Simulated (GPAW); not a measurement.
# Local fields in the sheet polarisability of InSe (GaSe-type monolayer)

Wanted: the sheet polarisability of InSe (GaSe-type monolayer), with cost.

Program: GPAW 26.7.0. Level of theory: PBE and many-body steps on it, plane waves. Results are calculated unless marked as measured.

Report form: the programs' logs are mostly left out.

## 1. The starting structure

The cell holds 4 atoms: 2 In and 2 Se. Its edges and angles: a = 4.068 Å, b = 4.068 Å, c = 16.000 Å, α = 90.0°, β = 90.0°, γ = 120.0°. Vacuum lies along c.

Coordinates:

```xyz
4
Lattice="4.0679 0.0000 0.0000 -2.0340 3.5229 0.0000 0.0000 0.0000 16.0000" Properties=species:S:1:pos:R:3
In    0.0000    2.3486    9.4086
In    0.0000    2.3486    6.5914
Se    2.0340    1.1743   10.6886
Se    2.0340    1.1743    5.3114
```

The structure was relaxed with PBE. The runs that relaxed it are not among those shown.

## 2. Empty states on the mesh, 15×15×1 mesh, 304 bands

This step: GPAW 26.7.0; DFT, PBE, plane waves, PAW.

The sums over transitions need many empty states on a uniform mesh; this step solves for them.

run.py

```python
import json
import numpy as np
from gpaw.mpi import world
from gpaw import GPAW

calc = GPAW('gs.gpw').fixed_density(kpts={'size': (15, 15, 1), 'gamma': True},
    nbands=354,
    convergence={'bands': 304},
    txt='nscf.txt')
calc.write('full.gpw', mode='all')
res = {}
kpts = calc.get_ibz_k_points()
res['kpts'] = kpts
res['eigenvalues'] = [calc.get_eigenvalues(kpt=k) for k in range(len(kpts))]
res['n_electrons'] = calc.get_number_of_electrons()

if world.rank == 0:
    with open('result.json', 'w') as f:
        json.dump(res, f, default=lambda x: x.tolist())
```

Launch:

```console
> mpirun -n 4 gpaw python run.py
```

It took 8.7 min on 4 MPI ranks of Arm Neoverse V2, shared host; peak memory 1.9 GiB.

This step gave:

```yaml
gap: 1.457 eV
k_of_the_valence_top: 0.1333, 0, 0
k_of_the_conduction_bottom: 0, 0, 0
least_direct_gap: 1.525 eV
k_points_computed: 27
lowest_point_of_the_top_converged_band_above_the_valence_top: 65.3968 eV
```

On this mesh the gap is 1.457 eV.

## 3. RPA response

The response function is computed on a frequency grid, with local fields up to the given cutoff.

This step: linear response, RPA, on PBE, plane waves, PAW.

run.py

```python
import json
import numpy as np
from gpaw.mpi import world
from gpaw.response.df import DielectricFunction

df = DielectricFunction('full.gpw',
    ecut=50,
    nbands=304,
    eta=0.2,
    frequencies={'type': 'nonlinear', 'domega0': 0.05, 'omega2': 10.0},
    intraband=False,
    truncation='2D',
    txt='df.txt')
res = {'optical': {}, 'eels': []}
for d in 'x':
    y0, y = df.get_polarizability(direction=d, xc='RPA', filename=None)
    res['optical'][d] = [y0.real, y0.imag, y.real, y.imag]
res['w'] = df.get_frequencies()
for q_c in [[0.0666666667, 0, 0], [0.2, 0, 0], [0.4666666667, 0, 0], [0.8, 0, 0], [1.2, 0, 0]]:
    res['eels'].append(df.get_eels_spectrum(q_c=q_c, xc='RPA', filename=None))

if world.rank == 0:
    with open('result.json', 'w') as f:
        json.dump(res, f, default=lambda x: x.tolist())
```

Launch:

```console
> mpirun -n 4 gpaw python run.py
```

It took 5.2 min on 4 MPI ranks; peak memory 3.7 GiB.

Numbers from this step:

```
static polarisability of the sheet (Å) : 4.255
the same without local fields          : 5.012
```

The static value is 4.26.

RPA, broadening 0.2 eV. Table of Im polarisability of the sheet by photon energy; read off at these points:

| photon energy (eV) | xx, no local fields (Å) | xx, local fields (Å) |
| --- | --- | --- |
| 0 | 0 | 0 |
| 1 | 0.165 | 0.138 |
| 2 | 1.33 | 1.18 |
| 3 | 3.94 | 3.03 |
| 4 | 10.3 | 8.36 |
| 5 | 5.40 | 4.26 |
| 6 | 5.43 | 4.47 |
| 7 | 2.89 | 2.91 |
| 8 | 1.81 | 1.73 |
| 9 | 1.39 | 1.27 |
| 10 | 0.964 | 0.954 |
| 11 | 0.654 | 0.708 |
| 12 | 0.466 | 0.471 |
| 13 | 0.376 | 0.348 |
| 14 | 0.384 | 0.286 |
| 15 | 0.290 | 0.302 |
| 16 | 0.269 | 0.309 |
| 17 | 0.223 | 0.245 |
| 18 | 0.260 | 0.270 |
| 19 | 0.269 | 0.312 |
| 20 | 0.202 | 0.227 |
| 21 | 0.192 | 0.220 |
| 22 | 0.134 | 0.172 |
| 23 | 0.124 | 0.159 |
| 24 | 0.119 | 0.154 |
| 25 | 0.107 | 0.141 |
| 26 | 0.0998 | 0.137 |
| 27 | 0.0990 | 0.135 |
| 28 | 0.105 | 0.132 |
| 29 | 0.0910 | 0.123 |
| 30 | 0.0796 | 0.110 |
| 31 | 0.0782 | 0.109 |
| 32 | 0.0736 | 0.101 |
| 33 | 0.0665 | 0.0817 |
| 34 | 0.0672 | 0.0750 |
| 35 | 0.0645 | 0.0678 |
| 36 | 0.0616 | 0.0607 |
| 37 | 0.0587 | 0.0562 |
| 38 | 0.0560 | 0.0514 |
| 39 | 0.0567 | 0.0505 |

## 4. RPA response, local-field cutoff (15×15×1 mesh, 304 bands, screening to 100 eV, broadening 0.2 eV)

run.py, as its differences from that of step 3:

```diff
@@ -6,3 +6,3 @@
 df = DielectricFunction('full.gpw',
-    ecut=50,
+    ecut=100,
     nbands=304,
@@ -18,3 +18,3 @@
 res['w'] = df.get_frequencies()
-for q_c in [[0.0666666667, 0, 0], [0.2, 0, 0], [0.4666666667, 0, 0], [0.8, 0, 0], [1.2, 0, 0]]:
+for q_c in [[0.4666666667, 0, 0]]:
     res['eels'].append(df.get_eels_spectrum(q_c=q_c, xc='RPA', filename=None))
```

Launch:

```console
> mpirun -n 4 gpaw python run.py
```

The job ended after 3.6 min (4 MPI ranks; peak memory 21 GiB).

Numbers from this step:

```
static polarisability of the sheet (Å) : 4.191
the same without local fields          : 5.012
```

The static value is 4.19.

## 5. RPA response, fewer bands (15×15×1 mesh, 24 bands, screening to 50 eV, broadening 0.2 eV)

run.py, as its differences from that of step 4:

```diff
@@ -6,4 +6,4 @@
 df = DielectricFunction('full.gpw',
-    ecut=100,
-    nbands=304,
+    ecut=50,
+    nbands=24,
     eta=0.2,
@@ -18,3 +18,3 @@
 res['w'] = df.get_frequencies()
-for q_c in [[0.4666666667, 0, 0]]:
+for q_c in []:
     res['eels'].append(df.get_eels_spectrum(q_c=q_c, xc='RPA', filename=None))
```

Launch:

```console
> mpirun -n 4 gpaw python run.py
```

Run time: 5.7 s. Hardware: 4 MPI ranks; peak memory 1.8 GiB.

Numbers from this step:

- static polarisability of the sheet (Å): 3.957
- the same without local fields: 4.496

## 6. RPA response, scissors (15×15×1 mesh, 304 bands, screening to 50 eV, broadening 0.2 eV)

run.py, as its differences from that of step 5:

```diff
@@ -7,3 +7,3 @@
     ecut=50,
-    nbands=24,
+    nbands=304,
     eta=0.2,
@@ -12,2 +12,3 @@
     truncation='2D',
+    eshift=1.5,
     txt='df.txt')
```

Launch:

```console
> mpirun -n 4 gpaw python run.py
```

Wall time 33 s (4 MPI ranks); peak memory 3.5 GiB; 2.2 min of CPU time.

This step gave:

```
static polarisability of the sheet (Å) : 3.221
the same without local fields          : 3.727
```

The static value is 3.22.

## 7. RPA response, more bands than the file holds (15×15×1 mesh, 912 bands, screening to 30 eV, broadening 0.2 eV)

run.py, as its differences from that of step 6:

```diff
@@ -6,4 +6,4 @@
 df = DielectricFunction('full.gpw',
-    ecut=50,
-    nbands=304,
+    ecut=30,
+    nbands=912,
     eta=0.2,
@@ -12,3 +12,2 @@
     truncation='2D',
-    eshift=1.5,
     txt='df.txt')
```

Launch:

```console
> mpirun -n 4 gpaw python run.py
```

Run time: 12 s. Hardware: 4 MPI ranks; peak memory 0.68 GiB.

The run stopped with an error after 12 s.

The fault put into this input: more bands than the file holds.

## 8. The runs together

Times are wall times on 4 MPI ranks of Arm Neoverse V2, shared host, good to a factor of about two.

The polarisability of a sheet is α = (ε − 1) L / 4π, with L the height of the cell, and does not depend on L.

| run | static polarisability (Å) | without local fields | time |
| --- | --- | --- | --- |
| RPA response | 4.26 | 5.01 | 5.2 min |
| RPA response, local-field cutoff (15×15×1 mesh, 304 bands, screening to 100 eV, broadening 0.2 eV) | 4.19 | 5.01 | 3.6 min |
| RPA response, fewer bands (15×15×1 mesh, 24 bands, screening to 50 eV, broadening 0.2 eV) | 3.96 | 4.50 | 5.7 s |
| RPA response, scissors (15×15×1 mesh, 304 bands, screening to 50 eV, broadening 0.2 eV) | 3.22 | 3.73 | 33 s |

## 9. Results

```json
{"RPA response": "static polarisability (Å) 4.26", "RPA response, local-field cutoff (15×15×1 mesh, 304 bands, screening to 100 eV, broadening 0.2 eV)": "static polarisability (Å) 4.19", "RPA response, fewer bands (15×15×1 mesh, 24 bands, screening to 50 eV, broadening 0.2 eV)": "static polarisability (Å) 3.96", "RPA response, scissors (15×15×1 mesh, 304 bands, screening to 50 eV, broadening 0.2 eV)": "static polarisability (Å) 3.22"}
```

**Reading.** In the optical limit the electronic static polarisability (Å) is 4.26, against 5.01 without local fields. RPA response, local-field cutoff (15×15×1 mesh, 304 bands, screening to 100 eV, broadening 0.2 eV): static polarisability (Å) = 4.19. RPA response, fewer bands (15×15×1 mesh, 24 bands, screening to 50 eV, broadening 0.2 eV): static polarisability (Å) = 3.96. RPA response, scissors (15×15×1 mesh, 304 bands, screening to 50 eV, broadening 0.2 eV): static polarisability (Å) = 3.22. ε(0) converges slowly with a Γ-centred mesh, and this one is not shown settled. Unless a shift is named, the levels are those of the density functional, and only a kernel with a long-range part can bind an exciton.

[Paths, hosts, dates, memory and timing lines, banners, echoed tables and standing remarks are left out of the program output.]

[Logs are printed without paths, hosts, clocks, repeated set-up lines and the standing remarks that a program may print on its own settings, such as how far it seeks lower states.]

[Runs of the session that timed out or met a known fault of the program may be left out.]

[Hosts, paths, dates, database ids (printed as entryN), source tags and the programs' standing remarks are cut or masked in the printed files.]
